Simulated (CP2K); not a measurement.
## NEXAFS of 3-carboxyfuran from linear-response TDDFT

Wanted: line positions and strengths at the C K edge of 3-carboxyfuran.

Main program and level: CP2K 2026.2; linear-response TDDFT with core-valence separation, all-electron GAPW.

This is a report of a sequence of runs, with most program output left out.

**1. The structure**

Bond lengths: O1–C2 1.222 Å, C2–O3 1.351 Å, C2–C4 1.441 Å, C4–C5 1.425 Å, C5–C6 1.375 Å, C6–O7 1.357 Å, C4–C8 1.380 Å, O7–C8 1.358 Å, O3–H9 0.979 Å, C5–H10 1.081 Å, C6–H11 1.081 Å, C8–H12 1.082 Å. Angles: O1–C2–O3 120.2°, O1–C2–C4 125.7°, O3–C2–C4 114.1°, C2–O3–H9 103.1°, C2–C4–C5 129.8°, C2–C4–C8 124.8°, C5–C4–C8 105.3°, C4–C5–C6 106.5°, C4–C5–H10 127.2°, C6–C5–H10 126.3°, C5–C6–O7 110.4°, C5–C6–H11 134.0°, O7–C6–H11 115.6°, C6–O7–C8 106.9°.

**2. Geometry**

The start structure is a rough guess, built from the bonding pattern.

Contents of run.inp:

```
&GLOBAL
  PROJECT mol
  RUN_TYPE GEO_OPT
  PRINT_LEVEL LOW
  PREFERRED_DIAG_LIBRARY SCALAPACK
&END GLOBAL
&MOTION
  &GEO_OPT
    OPTIMIZER BFGS
    MAX_ITER 60
    MAX_FORCE 6.0E-4
    MAX_DR 6.0E-3
    RMS_DR 3.0E-3
  &END GEO_OPT
&END MOTION
&FORCE_EVAL
  &DFT
    BASIS_SET_FILE_NAME BASIS_MOLOPT_UZH
    POTENTIAL_FILE_NAME POTENTIAL_UZH
    CHARGE 0
    &MGRID
      CUTOFF 320
      REL_CUTOFF 40
    &END MGRID
    &SCF
      EPS_SCF 1.0E-6
      MAX_SCF 60
    &END SCF
    &XC
      &XC_FUNCTIONAL PBE
      &END XC_FUNCTIONAL
    &END XC
  &END DFT
  &SUBSYS
    &CELL
      ABC 14 14 14
      PERIODIC XYZ
    &END CELL
    &TOPOLOGY
      &CENTER_COORDINATES
      &END CENTER_COORDINATES
    &END TOPOLOGY
    &COORD
      O     2.188300   -1.206800    0.644700
      C     1.570000   -0.316700    0.080000
      O     2.230200    0.622200   -0.633300
      C     0.138700   -0.148200    0.090800
      C    -0.667800    0.848300   -0.531200
      C    -1.971600    0.553700   -0.209100
      O    -2.026700   -0.556800    0.569500
      C    -0.747800   -0.976800    0.747600
      H     3.167700    0.358300   -0.533500
      H    -0.330500    1.676900   -1.138700
      H    -2.924000    1.009800   -0.441500
      H    -0.626500   -1.864000    1.354800
    &END COORD
    &KIND O
      BASIS_SET TZV2P-MOLOPT-PBE-GTH-q6
      POTENTIAL GTH-PBE-q6
    &END KIND
    &KIND C
      BASIS_SET TZV2P-MOLOPT-PBE-GTH-q4
      POTENTIAL GTH-PBE-q4
    &END KIND
    &KIND H
      BASIS_SET TZV2P-MOLOPT-PBE-GTH-q1
      POTENTIAL GTH-PBE-q1
    &END KIND
  &END SUBSYS
&END FORCE_EVAL
```

Started as:

```sh
$ OMP_NUM_THREADS=2 cp2k.psmp -i run.inp -o run.out
```

Elapsed: 4.8 min, on 2 threads of Arm Neoverse V1, shared host; peak memory 1.6 GiB; 8.9 min of CPU time.

The optimisation converged. Bond lengths (Å): O1–C2 1.224, C2–O3 1.375, C2–C4 1.473, C4–C5 1.441, C4–C8 1.375, C5–C6 1.361, C6–O7 1.385, O7–C8 1.365, O–H 0.979, C–H 1.083.

**3. C K edge, PBEh(45%), aug-cc-pVDZ**

One atom of each bonding pattern is excited: C2 (bonded to C and 2 O), C4 (bonded to 3 C), C5 (bonded to 2 C and H), C6 (bonded to C, O and H) and C8 (bonded to C, O and H).

Contents of run.inp:

```
&GLOBAL
  PROJECT mol
  RUN_TYPE ENERGY
  PRINT_LEVEL LOW
  PREFERRED_DIAG_LIBRARY SCALAPACK
&END GLOBAL
&FORCE_EVAL
  &DFT
    BASIS_SET_FILE_NAME EMSL_BASIS_SETS
    POTENTIAL_FILE_NAME POTENTIAL
    AUTO_BASIS RI_XAS MEDIUM
    CHARGE 0
    &MGRID
      CUTOFF 300
      REL_CUTOFF 50
      NGRIDS 5
    &END MGRID
    &QS
      METHOD GAPW
    &END QS
    &POISSON
      PERIODIC NONE
      PSOLVER WAVELET
    &END POISSON
    &SCF
      SCF_GUESS ATOMIC
      EPS_SCF 1.0E-07
      MAX_SCF 60
    &END SCF
    &XC
      &XC_FUNCTIONAL
        &HYB_GGA_XC_PBEH
          _BETA 0.45
        &END HYB_GGA_XC_PBEH
      &END XC_FUNCTIONAL
      &HF
        FRACTION 0.45
        &MEMORY
          MAX_MEMORY 4800
        &END MEMORY
      &END HF
    &END XC
    &XAS_TDP
      &DONOR_STATES
        DEFINE_EXCITED BY_INDEX
        ATOM_LIST 2 4 5 6 8
        STATE_TYPES 1s 1s 1s 1s 1s
        N_SEARCH 8
        LOCALIZE
      &END DONOR_STATES
      TAMM_DANCOFF T
      N_EXCITED 30
      GRID C 150 200
      &KERNEL
        RI_REGION 3
        &XC_FUNCTIONAL
          &HYB_GGA_XC_PBEH
            _BETA 0.45
          &END HYB_GGA_XC_PBEH
        &END XC_FUNCTIONAL
        &EXACT_EXCHANGE
          FRACTION 0.45
        &END EXACT_EXCHANGE
      &END KERNEL
    &END XAS_TDP
    &LOCALIZE
    &END LOCALIZE
  &END DFT
  &SUBSYS
    &CELL
      ABC 15 15 15
      PERIODIC NONE
    &END CELL
    &TOPOLOGY
      &CENTER_COORDINATES
      &END CENTER_COORDINATES
    &END TOPOLOGY
    &COORD
      O     2.212055   -1.241690    0.663998
      C     1.582309   -0.358634    0.097331
      O     2.215282    0.602431   -0.654505
      C     0.121324   -0.172868    0.112062
      C    -0.661334    0.855772   -0.525112
      C    -1.961065    0.593107   -0.218841
      O    -2.052727   -0.539668    0.572416
      C    -0.776407   -0.986509    0.761888
      H     3.167190    0.381485   -0.591555
      H    -0.285010    1.674759   -1.126195
      H    -2.903846    1.069138   -0.457656
      H    -0.657771   -1.877322    1.366170
    &END COORD
    &KIND O
      BASIS_SET aug-cc-pVDZ
      POTENTIAL ALL
    &END KIND
    &KIND C
      BASIS_SET aug-cc-pVDZ
      POTENTIAL ALL
    &END KIND
    &KIND H
      BASIS_SET aug-cc-pVDZ
      POTENTIAL ALL
    &END KIND
  &END SUBSYS
&END FORCE_EVAL
```

Wall time 2.1 min (2 threads); peak memory 2.9 GiB; 4 min of CPU time.

220 basis functions. The leading line of an atom is its first one with 35 % of the strongest within 2.5 eV of its lowest line over the strength cut. The first lines with a strength over 0.0015, states within 0.01 eV together:

| atom | energy (eV) | states | strength, one atom |
| --- | --- | --- | --- |
| C2 (bonded to C and 2 O) | 283.47 | 1 | 0.0697 |
|  | 288.25 | 1 | 0.0034 |
|  | 288.34 | 1 | 0.0055 |
|  | 289.81 | 1 | 0.0053 |
|  | 290.01 | 1 | 0.0097 |
|  | 290.11 | 1 | 0.0042 |
|  | 290.26 | 1 | 0.0081 |
| C4 (bonded to 3 C) | 281.79 | 1 | 0.0264 |
|  | 285.28 | 1 | 0.0021 |
|  | 285.34 | 1 | 0.0334 |
|  | 286.36 | 1 | 0.0042 |
|  | 286.53 | 1 | 0.0015 |
|  | 286.68 | 1 | 0.0018 |
|  | 287.38 | 1 | 0.0151 |
| C5 (bonded to 2 C and H) | 281.92 | 1 | 0.0512 |
|  | 284.70 | 1 | 0.0087 |
|  | 285.69 | 1 | 0.0042 |
|  | 286.20 | 1 | 0.0042 |
|  | 287.05 | 1 | 0.0067 |
|  | 287.08 | 1 | 0.0072 |
|  | 287.40 | 1 | 0.0026 |
| C6 (bonded to C, O and H) | 282.79 | 1 | 0.0535 |
|  | 285.11 | 1 | 0.0016 |
|  | 285.81 | 1 | 0.0195 |
|  | 286.43 | 1 | 0.0208 |
|  | 286.90 | 1 | 0.0032 |
|  | 287.31 | 1 | 0.0056 |
|  | 287.36 | 1 | 0.0039 |
| C8 (bonded to C, O and H) | 282.16 | 1 | 0.0557 |
|  | 286.33 | 1 | 0.0196 |
|  | 287.12 | 1 | 0.0139 |
|  | 287.28 | 1 | 0.0079 |
|  | 287.53 | 1 | 0.0023 |
|  | 287.81 | 1 | 0.0029 |
|  | 287.83 | 1 | 0.0033 |

On this uncorrected scale the thresholds (GW2X ionisation energy less its shift, from the run below) lie at C2 290.2, C4 286.8, C5 286.6, C6 287.9 and C8 288.3 eV; lines above them are discretised continuum.

Broadened with Gaussians of full width 0.5 eV, alike atoms added (oscillator strength per eV; rows of zeros left out):

| E (eV) | sum | C2 | C4 | C5 |
| --- | --- | --- | --- | --- |
| 281.25 | 0.003 | 0.000 | 0.002 | 0.001 |
| 281.50 | 0.035 | 0.000 | 0.020 | 0.014 |
| 281.75 | 0.135 | 0.000 | 0.049 | 0.070 |
| 282.00 | 0.197 | 0.000 | 0.030 | 0.089 |
| 282.25 | 0.133 | 0.000 | 0.005 | 0.029 |
| 282.50 | 0.071 | 0.000 | 0.000 | 0.002 |
| 282.75 | 0.101 | 0.000 | 0.000 | 0.000 |
| 283.00 | 0.074 | 0.011 | 0.000 | 0.000 |
| 283.25 | 0.086 | 0.075 | 0.000 | 0.001 |
| 283.50 | 0.130 | 0.129 | 0.000 | 0.000 |
| 283.75 | 0.057 | 0.056 | 0.000 | 0.000 |
| 284.00 | 0.007 | 0.006 | 0.000 | 0.000 |
| 284.25 | 0.003 | 0.000 | 0.001 | 0.002 |
| 284.50 | 0.012 | 0.000 | 0.001 | 0.010 |
| 284.75 | 0.019 | 0.000 | 0.002 | 0.016 |
| 285.00 | 0.029 | 0.000 | 0.020 | 0.006 |
| 285.25 | 0.067 | 0.000 | 0.061 | 0.002 |
| 285.50 | 0.068 | 0.000 | 0.049 | 0.006 |
| 285.75 | 0.057 | 0.000 | 0.011 | 0.009 |
| 286.00 | 0.056 | 0.000 | 0.005 | 0.011 |
| 286.25 | 0.087 | 0.000 | 0.010 | 0.011 |
| 286.50 | 0.083 | 0.000 | 0.012 | 0.006 |
| 286.75 | 0.047 | 0.000 | 0.008 | 0.010 |
| 287.00 | 0.076 | 0.000 | 0.009 | 0.026 |
| 287.25 | 0.114 | 0.000 | 0.033 | 0.023 |
| 287.50 | 0.100 | 0.000 | 0.044 | 0.017 |
| 287.75 | 0.070 | 0.001 | 0.020 | 0.026 |
| 288.00 | 0.059 | 0.006 | 0.012 | 0.025 |
| 288.25 | 0.071 | 0.016 | 0.021 | 0.015 |
| 288.50 | 0.091 | 0.011 | 0.021 | 0.019 |
| 288.75 | 0.092 | 0.002 | 0.011 | 0.014 |
| 289.00 | 0.062 | 0.001 | 0.008 | 0.007 |
| 289.25 | 0.042 | 0.002 | 0.009 | 0.009 |
| 289.50 | 0.041 | 0.008 | 0.010 | 0.011 |
| 289.75 | 0.054 | 0.023 | 0.009 | 0.009 |
| 290.00 | 0.072 | 0.041 | 0.004 | 0.009 |
| 290.25 | 0.071 | 0.042 | 0.003 | 0.005 |

**4. GW2X correction, C K edge**

Changed: GW2X switched on. The orbitals of the earlier run with this functional and basis are copied in, so most of the SCF is skipped.

run.inp: that of step 3 with these lines changed.

```diff
@@ -25,3 +25,3 @@
     &SCF
-      SCF_GUESS ATOMIC
+      SCF_GUESS RESTART
       EPS_SCF 1.0E-07
@@ -64,2 +64,4 @@
       &END KERNEL
+      &GW2X
+      &END GW2X
     &END XAS_TDP
```

Elapsed: 51 s, on 2 threads; peak memory 3.1 GiB; 95 s of CPU time.

The closing ENERGY line (-416.281 Ha) differs from the SCF total energy (-418.213 Ha); it is printed after the GW2X step and isn't used here.

Against PBEh(45%) in aug-cc-pVDZ, the leading lines move by +6.58 eV (C2, to 290.05), +5.67 eV (C4, to 287.46), +6.04 eV (C5, to 287.96), +5.90 eV (C6, to 288.69) and +5.82 eV (C8, to 287.98).

| atom | GW2X shift (eV) | core ionisation energy (eV) | leading line (eV) | term value (eV) |
| --- | --- | --- | --- | --- |
| C2 | 6.58 | 296.74 | 290.05 | 6.69 |
| C4 | 5.67 | 292.49 | 287.46 | 5.03 |
| C5 | 6.04 | 292.62 | 287.96 | 4.66 |
| C6 | 5.90 | 293.81 | 288.69 | 5.12 |
| C8 | 5.81 | 294.07 | 287.98 | 6.09 |

**5. Another basis, C K edge**

Changed: basis from aug-cc-pVDZ to pc-1.

run.inp: that of step 3 with these lines changed.

```diff
@@ -92,3 +92,3 @@
     &KIND O
-      BASIS_SET aug-cc-pVDZ
+      BASIS_SET pc-1
       POTENTIAL ALL
@@ -96,3 +96,3 @@
     &KIND C
-      BASIS_SET aug-cc-pVDZ
+      BASIS_SET pc-1
       POTENTIAL ALL
@@ -100,3 +100,3 @@
     &KIND H
-      BASIS_SET aug-cc-pVDZ
+      BASIS_SET pc-1
       POTENTIAL ALL
```

It took 59 s on 2 threads; peak memory 1.8 GiB; 1.7 min of CPU time.

Against PBEh(45%) in aug-cc-pVDZ, the leading lines move by -0.20 eV (C2, to 283.27), -0.31 eV (C4, to 281.48), -0.30 eV (C5, to 281.62), -0.34 eV (C6, to 282.45) and -0.32 eV (C8, to 281.84); the strength of C2's goes from 0.0697 to 0.0760. The next line of C2 over the strength cut lies 4.91 eV higher, against 4.78.

| atom | energy (eV) | states | strength, one atom |
| --- | --- | --- | --- |
| C2 (bonded to C and 2 O) | 283.27 | 1 | 0.0760 |
|  | 288.18 | 1 | 0.0066 |
|  | 289.01 | 1 | 0.0097 |
|  | 289.84 | 1 | 0.0103 |
| C4 (bonded to 3 C) | 281.48 | 1 | 0.0292 |
|  | 285.24 | 1 | 0.0386 |
|  | 286.17 | 1 | 0.0131 |
|  | 286.91 | 1 | 0.0032 |
| C5 (bonded to 2 C and H) | 281.62 | 1 | 0.0544 |
|  | 285.24 | 1 | 0.0209 |
|  | 286.87 | 1 | 0.0100 |
|  | 287.02 | 1 | 0.0043 |
| C6 (bonded to C, O and H) | 282.45 | 1 | 0.0570 |
|  | 284.85 | 1 | 0.0017 |
|  | 286.13 | 1 | 0.0468 |
|  | 286.65 | 1 | 0.0216 |
| C8 (bonded to C, O and H) | 281.84 | 1 | 0.0597 |
|  | 286.71 | 1 | 0.0434 |
|  | 287.28 | 1 | 0.0217 |
|  | 288.68 | 1 | 0.0037 |

**6. The C K edge level by level**

| level | exact exchange (%) | C2 (eV) | C4 (eV) | C5 (eV) | C6 (eV) | C8 (eV) |
| --- | --- | --- | --- | --- | --- | --- |
| PBEh(45%) | 45 | 283.47 | 281.79 | 281.92 | 282.79 | 282.16 |
| PBEh(45%) + GW2X | 45 | 290.05 | 287.46 | 287.96 | 288.69 | 287.98 |

Leading lines.

**7. What came out**

```yaml
c_1s_ionisation_energy_pbeh_45_gw2x: C2 296.74, C4 292.49, C5 292.62, C6 293.81 and C8 294.07 eV
c_k_edge_leading_lines_pbeh_45_gw2x: C2 290.05 eV, C4 287.46 eV, C5 287.96 eV, C6 288.69 eV and C8 287.98 eV
```

**Reading.** At PBEh(45%) + GW2X the leading lines run from C4 (bonded to 3 C) to C2 (bonded to C and 2 O) over 2.59 eV. Not shown: PBE at the C K edge, which gave a spurious low root or one that runs against the share of exact exchange. Lines are vertical, at one geometry, with no vibrational structure. GW2X ionisation energies and lines can be off by 1 to 2 eV either way, and a good line position may hide errors that cancel. These values hold no scalar relativity, about 0.1 eV for C 1s. Rydberg lines, and the discretised continuum above threshold, depend on the basis and the box.

[Logs are printed without paths, hosts, clocks, repeated set-up lines and the standing remarks that a program may print on its own settings, such as how far it seeks lower states.]

[Hosts, paths, dates, database ids (printed as entryN), source tags and the programs' standing remarks are cut or masked in the printed files.]
